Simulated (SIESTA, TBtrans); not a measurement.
# Green-function transport: 2 layers of ZrN(001) between W(100) leads (relaxed at zero bias, lead layers held), first of a series

How does the conductance change along a series of junctions, the first being 2 layers of ZrN(001) between W(100) leads (relaxed at zero bias, lead layers held)? The current runs along the third cell vector; the first and last atoms are layers of the leads.

Method: PBE, numerical atomic orbitals (DZP), PseudoDojo norm-conserving files converted to PSML; Green functions with half-infinite leads, in the first sound run; inputs show where later runs differ, in SIESTA 5.4.2 and TBtrans 5.4.2.

## 1. The structure

The cell holds 16 atoms: 12 W, 2 N and 2 Zr. Cell: a = 3.180 Å, b = 3.180 Å, c = 24.110 Å, α = 90.0°, β = 90.0°, γ = 90.0°. Regions: left electrode layer, 4 atoms (4 W); scattering region, 8 atoms (4 W, 2 N and 2 Zr); right electrode layer, 4 atoms (4 W). The structure's axis is c.

## 2. Relaxation with the leads held

The cell was put together by a script, and a conductance hangs on how the channel binds, so the channel relaxes first, in a cell of fixed length. The input lists the atoms that are held; the electrode layers are among them, since they must match the electrode run.

Input file RELAX.fdf:

```
SystemLabel RELAX
NumberOfAtoms 16
NumberOfSpecies 3
%block ChemicalSpeciesLabel
  1 74 W
  2 7 N
  3 40 Zr
%endblock ChemicalSpeciesLabel
LatticeConstant 1.0 Ang
%block LatticeVectors
  3.180000 0.000000 0.000000
  0.000000 3.180000 0.000000
  0.000000 0.000000 24.110000
%endblock LatticeVectors
AtomicCoordinatesFormat Ang
%block AtomicCoordinatesAndAtomicSpecies
  0.000000 0.000000 0.795000 1
  1.590000 1.590000 2.385000 1
  0.000000 0.000000 3.975000 1
  1.590000 1.590000 5.565000 1
  0.000000 0.000000 7.155000 1
  1.590000 1.590000 8.745000 1
  1.590000 1.590000 10.895000 2
  0.000000 0.000000 10.895000 3
  0.000000 0.000000 13.215000 2
  1.590000 1.590000 13.215000 3
  0.000000 0.000000 15.365000 1
  1.590000 1.590000 16.955000 1
  0.000000 0.000000 18.545000 1
  1.590000 1.590000 20.135000 1
  0.000000 0.000000 21.725000 1
  1.590000 1.590000 23.315000 1
%endblock AtomicCoordinatesAndAtomicSpecies
XC.Functional GGA
XC.Authors PBE
PAO.BasisSize DZP
PAO.EnergyShift 0.01 Ry
PAO.SplitNorm 0.15
Mesh.Cutoff 200 Ry
ElectronicTemperature 1200 K
Spin non-polarized
MaxSCFIterations 100
SCF.MustConverge false
SCF.DM.Tolerance 0.001
SCF.H.Tolerance 0.01 eV
SCF.Mixer.Method Pulay
SCF.Mixer.Weight 0.1
SCF.Mixer.History 8
WriteMullikenPop 1
%block kgrid.MonkhorstPack
  4 0 0 0.0
  0 4 0 0.0
  0 0 1 0.0
%endblock kgrid.MonkhorstPack
Diag.ParallelOverK true
MD.TypeOfRun Broyden
MD.Steps 14
MD.MaxForceTol 0.1 eV/Ang
MD.MaxDispl 0.15 Ang
Geometry.Must.Converge false
WriteForces true
WriteMDXmol true
%block Geometry.Constraints
  atom [1 -- 4]
  atom [13 -- 16]
%endblock Geometry.Constraints
```

On the command line:

```bash
OMP_NUM_THREADS=1 mpirun -n 4 siesta RELAX.fdf > rlx0.out
```

The log of the run:

```text
[set-up: chosen lines alone; mixer, timer, moment and ruler lines and repeats of a warning are left out throughout]
                           *  WELCOME TO SIESTA  *
reinit: Reading from file RELAX.fdf
reinit: System Label: RELAX
Semicore shell(s) with  8 electrons included in the valence for W
Semicore shell(s) with  8 electrons included in the valence for Zr
%block PAO.Basis                 # Define Basis set
# WARNING: This information might be incomplete!
W                     5                    # Species label, number of l-shells
 n=5   0   1                         # n, l, Nzeta
   2.777
   1.000
 n=6   0   2                         # n, l, Nzeta
   6.681      4.937
   1.000      1.000
 n=5   1   1                         # n, l, Nzeta
   3.293
   1.000
 n=6   1   1                         # n, l, Nzeta
   6.681
   1.000
 n=5   2   2                         # n, l, Nzeta
   5.647      3.913
   1.000      1.000
N                     2                    # Species label, number of l-shells
 n=2   0   2                         # n, l, Nzeta
   3.944      2.617
   1.000      1.000
 n=2   1   2 P   1                   # n, l, Nzeta, Polarization, NzetaPol
   4.781      3.167
   1.000      1.000
Zr                    5                    # Species label, number of l-shells
 n=4   0   1                         # n, l, Nzeta
   3.170
   1.000
 n=5   0   2                         # n, l, Nzeta
   7.890      5.955
   1.000      1.000
 n=4   1   1                         # n, l, Nzeta
   3.633
   1.000
 n=5   1   1                         # n, l, Nzeta
   7.890
   1.000
 n=4   2   2                         # n, l, Nzeta
   6.204      4.343
   1.000      1.000
%endblock PAO.Basis
siesta: System type = bulk
initatomlists: Number of atoms, orbitals, and projectors:     16   292   436
redata: Spin configuration                          = none
redata: Mesh Cutoff                                 =   200.0000 Ry
redata: Max. number of SCF Iter                     =      100
Total number of electrons:   202.000000
siesta: k-grid: Number of k-points = 11
  [ 1 -- 4 ]
  [ 13 -- 16 ]
                        Begin Broyden opt. move =      0
Attempting to read DM from file... Failed...
InitMesh: MESH = 30 x 30 x 216 = 194400
InitMesh: Mesh cutoff (required, used) =   200.000   221.827 Ry
[...]
iscf     Eharris(eV)        E_KS(eV)     FreeEng(eV)     dDmax    Ef(eV) dHmax(eV)
   scf:    1   -27500.100757   -27901.607494   -27901.863621  1.563139 -2.680853 98.320584
   scf:    2    23369.286521   -11864.463859   -11864.874814  3.424552 -3.214562820.025832
   scf:    3   -25851.269589   -27976.074793   -27976.305936  3.518514 -2.802584 73.386244
   scf:    4   -28091.068009   -28054.729229   -28054.921546  0.225491 -2.886803 32.447820
   scf:    5   -28083.308884   -28071.215187   -28071.438478  0.084627 -2.962204 19.921367
   scf:    6   -27986.536924   -28057.325983   -28057.670279  0.245267 -3.231547 32.316180
   scf:    7   -28088.280213   -28081.017661   -28081.292261  0.086133 -3.337127  7.166400
   scf:    8   -27948.231103   -28040.974981   -28041.136511  0.163433 -3.323715 43.577421
   scf:    9   -28092.402796   -28081.271808   -28081.522850  0.115440 -3.471679  6.748928
   scf:   10   -28082.498624   -28082.066205   -28082.326251  0.030200 -3.472420  2.737865
   scf:   11   -28081.421257   -28082.050729   -28082.321902  0.025303 -3.475175  2.985792
   scf:   12   -28082.238715   -28082.157735   -28082.427293  0.007879 -3.478374  1.776566
[... 44 or more further cycles, with the geometry moves between them ...]
   scf:   13   -28082.722671   -28082.722661   -28082.918591  0.000296 -3.493672  0.006510
SCF Convergence by DM+H criterion
max |DM_out - DM_in|         :     0.0002957213
max |H_out - H_in|      (eV) :     0.0065103518
SCF cycle converged after 13 iterations
[...]
siesta: E_KS(eV) =           -28082.7227
[...]
Max    0.108757    constrained
[...]
Begin Broyden opt. move =      4
[...]
InitMesh: MESH = 30 x 30 x 216 = 194400
InitMesh: Mesh cutoff (required, used) =   200.000   221.827 Ry
[...]
iscf     Eharris(eV)        E_KS(eV)     FreeEng(eV)     dDmax    Ef(eV) dHmax(eV)
   scf:    1   -28076.860852   -28080.753391   -28080.971794  0.027836 -3.520616  9.059338
   scf:    2    60961.677360     1522.521951     1522.203237  3.783157 -3.682301**********
   scf:    3   -28125.791038   -28082.405324   -28082.608275  3.782612 -3.513377  3.863843
   scf:    4   -28082.531325   -28082.471262   -28082.673213  0.003269 -3.510448  3.341730
   scf:    5   -28082.673733   -28082.580236   -28082.780456  0.002984 -3.506895  2.545942
   scf:    6   -28082.617193   -28082.599145   -28082.799011  0.000693 -3.506136  2.355591
   scf:    7   -28082.731696   -28082.673534   -28082.871688  0.003345 -3.502291  1.475044
   scf:    8   -28082.732365   -28082.723236   -28082.918975  0.005367 -3.496270  0.103875
   scf:    9   -28082.723391   -28082.723318   -28082.919043  0.000282 -3.496556  0.091233
   scf:   10   -28082.723720   -28082.723556   -28082.919191  0.000191 -3.496448  0.030955
   scf:   11   -28082.723650   -28082.723610   -28082.919210  0.000134 -3.496555  0.004852
SCF Convergence by DM+H criterion
max |DM_out - DM_in|         :     0.0001338078
max |H_out - H_in|      (eV) :     0.0048515315
SCF cycle converged after 11 iterations
[...]
siesta: E_KS(eV) =           -28082.7236
[...]
Max    0.056338    constrained
[...]
outcoor: Relaxed atomic coordinates (Ang):
[...]
siesta: Final energy (eV):
siesta:  Band Struct. =   -6115.530134
siesta:       Kinetic =    7783.057922
siesta:       Hartree =    4015.144249
siesta:         Edftu =       0.000000
siesta:       Eso     =       0.000000
siesta:    Ext. field =       0.000000
siesta:         Exch. =   -5700.849329
siesta:         Corr. =    -418.872651
siesta:     Bulk bias =       0.000000
siesta:   Exch.-corr. =   -6119.721980
siesta:  Ion-electron =  -17570.248809
siesta:       Ion-ion =  -16190.954991
siesta:       Ekinion =       0.000000
siesta: D3 dispersion =       0.000000
siesta:         Total =  -28082.723610
siesta:         Fermi =      -3.496555
siesta: Atomic forces (eV/Ang):
siesta:      1    0.000000   -0.000000   -0.106682
siesta:      2    0.000000    0.000000    0.072694
siesta:      3    0.000000   -0.000000    0.180065
siesta:      4    0.000000   -0.000000    0.378128
siesta:      5   -0.000000    0.000000    0.007788
siesta:      6    0.000000   -0.000000   -0.049185
siesta:      7   -0.000000    0.000000   -0.043328
siesta:      8    0.000000    0.000000    0.055543
siesta:      9    0.000000    0.000000    0.044391
siesta:     10    0.000000    0.000000   -0.056338
siesta:     11    0.000000   -0.000000    0.050499
siesta:     12   -0.000000    0.000000   -0.009287
siesta:     13    0.000000    0.000000   -0.378464
siesta:     14    0.000000    0.000000   -0.180009
siesta:     15    0.000000    0.000000   -0.072608
siesta:     16   -0.000000   -0.000000    0.106992
siesta: ----------------------------------------
siesta:    Tot   -0.000000    0.000000    0.000198
[...]
WARNING: BASIS_ENTHALPY and BASIS_HARRIS_ENTHALPY files are deprecated. They will be removed in future releases.
[...]
Mulliken Atomic Populations:
Atom #   charge [q] valence [e]  Species
     1    -0.002500   14.002500  W
     2     0.000571   13.999429  W
     3    -0.011355   14.011355  W
     4     0.005758   13.994242  W
     5    -0.005422   14.005422  W
     6     0.143766   13.856234  W
     7    -0.831973    5.831973  N
     8     0.701174   11.298826  Zr
     9    -0.831979    5.831979  N
    10     0.701118   11.298882  Zr
    11     0.143840   13.856160  W
    12    -0.005404   14.005404  W
    13     0.005734   13.994266  W
    14    -0.011372   14.011372  W
    15     0.000551   13.999449  W
    16    -0.002508   14.002508  W
--------------------
 Total     0.000000
[...]
Job completed
Job completed
```

Elapsed: 85 s, on 4 MPI ranks of Arm Neoverse V1, shared host; peak memory 1 GiB.

Step by step:

```csv
step,energy less that of the first step (eV)
1,0.0000
2,-0.1747
3,-0.4116
4,-0.4892
```

The atoms that moved most (Å):

| atom | dx | dy | dz | length |
| --- | --- | --- | --- | --- |
| Zr10 | 0.000 | 0.000 | 0.149 | 0.149 |
| Zr8 | 0.000 | 0.000 | -0.149 | 0.149 |
| N9 | 0.000 | 0.000 | -0.092 | 0.092 |
| N7 | 0.000 | 0.000 | 0.092 | 0.092 |
| W5 | 0.000 | 0.000 | 0.061 | 0.061 |
| W12 | 0.000 | 0.000 | -0.061 | 0.061 |
| W6 | 0.000 | 0.000 | -0.018 | 0.018 |
| W11 | 0.000 | 0.000 | 0.018 | 0.018 |

Final coordinates:

```xyz
16
Lattice="3.1800 0.0000 0.0000 0.0000 3.1800 0.0000 0.0000 0.0000 24.1100" Properties=species:S:1:pos:R:3 pbc="T T T"
W     0.0000    0.0000    0.7950
W     1.5900    1.5900    2.3850
W     0.0000    0.0000    3.9750
W     1.5900    1.5900    5.5650
W     0.0000    0.0000    7.2162
W     1.5900    1.5900    8.7271
N     1.5900    1.5900   10.9865
Zr    0.0000    0.0000   10.7458
N     0.0000    0.0000   13.1234
Zr    1.5900    1.5900   13.3642
W     0.0000    0.0000   15.3828
W     1.5900    1.5900   16.8938
W     0.0000    0.0000   18.5450
W     1.5900    1.5900   20.1350
W     0.0000    0.0000   21.7250
W     1.5900    1.5900   23.3150
```

This step gave:

```yaml
free_energy: -28082.9192 eV
fermi_energy: -3.497 eV
orbitals: 292
largest_force_component_on_a_free_atom: 0.05634 eV/Å
geometry_steps: 5
```

The path lists 4 of the run's 5 geometries; the energy of the last one is missing from the table. From the first geometry to the last the energy changes by -0.490 eV.

## 3. The electrode

This step: PBE, numerical atomic orbitals (DZP), PseudoDojo norm-conserving files converted to PSML; periodic bulk run (SIESTA 5.4.2).

System of this step: principal layer of the lead. The cell holds 4 atoms: 4 W. Cell: a = 3.180 Å, b = 3.180 Å, c = 6.360 Å, α = 90.0°, β = 90.0°, γ = 90.0°. The structure's axis is c.

First the electrode alone: a periodic run of one principal layer, saved for the self-energies. Its Fermi level is the reference for all that follows.

Input file ELEC.fdf:

```
SystemLabel ELEC
NumberOfAtoms 4
NumberOfSpecies 3
%block ChemicalSpeciesLabel
  1 74 W
  2 7 N
  3 40 Zr
%endblock ChemicalSpeciesLabel
LatticeConstant 1.0 Ang
%block LatticeVectors
  3.180000 0.000000 0.000000
  0.000000 3.180000 0.000000
  0.000000 0.000000 6.360000
%endblock LatticeVectors
AtomicCoordinatesFormat Ang
%block AtomicCoordinatesAndAtomicSpecies
  0.000000 0.000000 0.795000 1
  1.590000 1.590000 2.385000 1
  0.000000 0.000000 3.975000 1
  1.590000 1.590000 5.565000 1
%endblock AtomicCoordinatesAndAtomicSpecies
XC.Functional GGA
XC.Authors PBE
PAO.BasisSize DZP
PAO.EnergyShift 0.01 Ry
PAO.SplitNorm 0.15
Mesh.Cutoff 300 Ry
ElectronicTemperature 300 K
Spin non-polarized
MaxSCFIterations 200
SCF.MustConverge true
SCF.DM.Tolerance 0.0001
SCF.H.Tolerance 0.001 eV
SCF.Mixer.Method Pulay
SCF.Mixer.Weight 0.05
SCF.Mixer.History 10
WriteMullikenPop 1
%block kgrid.MonkhorstPack
  8 0 0 0.0
  0 8 0 0.0
  0 0 16 0.0
%endblock kgrid.MonkhorstPack
Diag.ParallelOverK true
TS.HS.Save true
TS.DE.Save true
```

On the command line:

```bash
OMP_NUM_THREADS=1 mpirun -n 4 siesta ELEC.fdf > s0.lead.out
```

The log of the run:

```text
[set-up: chosen lines alone; mixer, timer, moment and ruler lines and repeats of a warning are left out throughout]
                           *  WELCOME TO SIESTA  *
reinit: Reading from file ELEC.fdf
reinit: System Label: ELEC
Semicore shell(s) with  8 electrons included in the valence for W
Semicore shell(s) with  8 electrons included in the valence for Zr
%block PAO.Basis                 # Define Basis set
# WARNING: This information might be incomplete!
W                     5                    # Species label, number of l-shells
 n=5   0   1                         # n, l, Nzeta
   2.777
   1.000
 n=6   0   2                         # n, l, Nzeta
   6.681      4.937
   1.000      1.000
 n=5   1   1                         # n, l, Nzeta
   3.293
   1.000
 n=6   1   1                         # n, l, Nzeta
   6.681
   1.000
 n=5   2   2                         # n, l, Nzeta
   5.647      3.913
   1.000      1.000
N                     2                    # Species label, number of l-shells
 n=2   0   2                         # n, l, Nzeta
   3.944      2.617
   1.000      1.000
 n=2   1   2 P   1                   # n, l, Nzeta, Polarization, NzetaPol
   4.781      3.167
   1.000      1.000
Zr                    5                    # Species label, number of l-shells
 n=4   0   1                         # n, l, Nzeta
   3.170
   1.000
 n=5   0   2                         # n, l, Nzeta
   7.890      5.955
   1.000      1.000
 n=4   1   1                         # n, l, Nzeta
   3.633
   1.000
 n=5   1   1                         # n, l, Nzeta
   7.890
   1.000
 n=4   2   2                         # n, l, Nzeta
   6.204      4.343
   1.000      1.000
%endblock PAO.Basis
siesta: System type = bulk
initatomlists: Number of atoms, orbitals, and projectors:      4    76   128
redata: Spin configuration                          = none
redata: Mesh Cutoff                                 =   300.0000 Ry
redata: Max. number of SCF Iter                     =      200
Total number of electrons:    56.000000
siesta: k-grid: Number of k-points = 552
Attempting to read DM from file... Failed...
InitMesh: MESH = 36 x 36 x 72 = 93312
InitMesh: Mesh cutoff (required, used) =   300.000   354.203 Ry
[...]
iscf     Eharris(eV)        E_KS(eV)     FreeEng(eV)     dDmax    Ef(eV) dHmax(eV)
   scf:    1    -8237.980318    -8250.429054    -8250.434503  1.042018 -1.916821  5.310573
   scf:    2    -8251.131238    -8250.782731    -8250.788325  0.024526 -1.990809  4.900711
   scf:    3    -8254.076432    -8252.821178    -8252.827722  0.252686 -2.903565  0.051881
   scf:    4    -8252.821133    -8252.821765    -8252.828299  0.008638 -2.871505  0.130220
   scf:    5    -8252.823413    -8252.822672    -8252.829188  0.009992 -2.898932  0.016207
   scf:    6    -8252.822678    -8252.822675    -8252.829191  0.000231 -2.899549  0.014236
   scf:    7    -8252.822702    -8252.822692    -8252.829206  0.000664 -2.903744  0.000433
mix: Pulay -- inversion failed, > SVD [rank/size] 3 / 6
   scf:    8    -8252.822692    -8252.822692    -8252.829206  0.000024 -2.903667  0.000176
SCF Convergence by DM+H criterion
max |DM_out - DM_in|         :     0.0000240705
max |H_out - H_in|      (eV) :     0.0001758656
SCF cycle converged after 8 iterations
[...]
siesta: E_KS(eV) =            -8252.8227
[...]
Max    0.000000    constrained
[...]
siesta: Final energy (eV):
siesta:  Band Struct. =   -1764.155990
siesta:       Kinetic =    2203.807089
siesta:       Hartree =     878.227386
siesta:         Edftu =       0.000000
siesta:       Eso     =       0.000000
siesta:    Ext. field =       0.000000
siesta:         Exch. =   -1679.857785
siesta:         Corr. =    -122.058382
siesta:     Bulk bias =       0.000000
siesta:   Exch.-corr. =   -1801.916167
siesta:  Ion-electron =   -4484.755586
siesta:       Ion-ion =   -5048.185414
siesta:       Ekinion =       0.000000
siesta: D3 dispersion =       0.000000
siesta:         Total =   -8252.822692
siesta:         Fermi =      -2.903667
[...]
WARNING: BASIS_ENTHALPY and BASIS_HARRIS_ENTHALPY files are deprecated. They will be removed in future releases.
[...]
Mulliken Atomic Populations:
Atom #   charge [q] valence [e]  Species
     1    -0.000000   14.000000  W
     2    -0.000000   14.000000  W
     3     0.000000   14.000000  W
     4     0.000000   14.000000  W
--------------------
 Total     0.000000
[...]
Job completed
Job completed
```

It took 15 s on 4 MPI ranks; peak memory 0.77 GiB.

This step gave:

```
free energy                                    : -8252.8292 eV
Fermi energy                                   : -2.904 eV
orbitals                                       : 76
largest coupling past the next principal layer : 0 eV
```

SIESTA lists orbital radii in bohr. The longest on the lead's atoms, 6.68 bohr, is 3.54 Å, so two such orbitals overlap up to 7.07 Å; the nearest atoms of layers two apart are 8.26 Å apart. The projectors of the pseudopotentials let the Hamiltonian reach a little farther than the overlap.

The open system couples each principal layer to its neighbours alone. The stored Hamiltonian has no element past the next layer.

(Continued in part 2 of 3.)

[Logs are printed without paths, hosts, clocks, repeated set-up lines and the standing remarks that a program may print on its own settings, such as how far it seeks lower states.]

[Hosts, paths, dates, database ids (printed as entryN), source tags and the programs' standing remarks are cut or masked in the printed files.]

[The hand estimate by Mott's formula is printed only where it lies within 25 % of the full integral.]
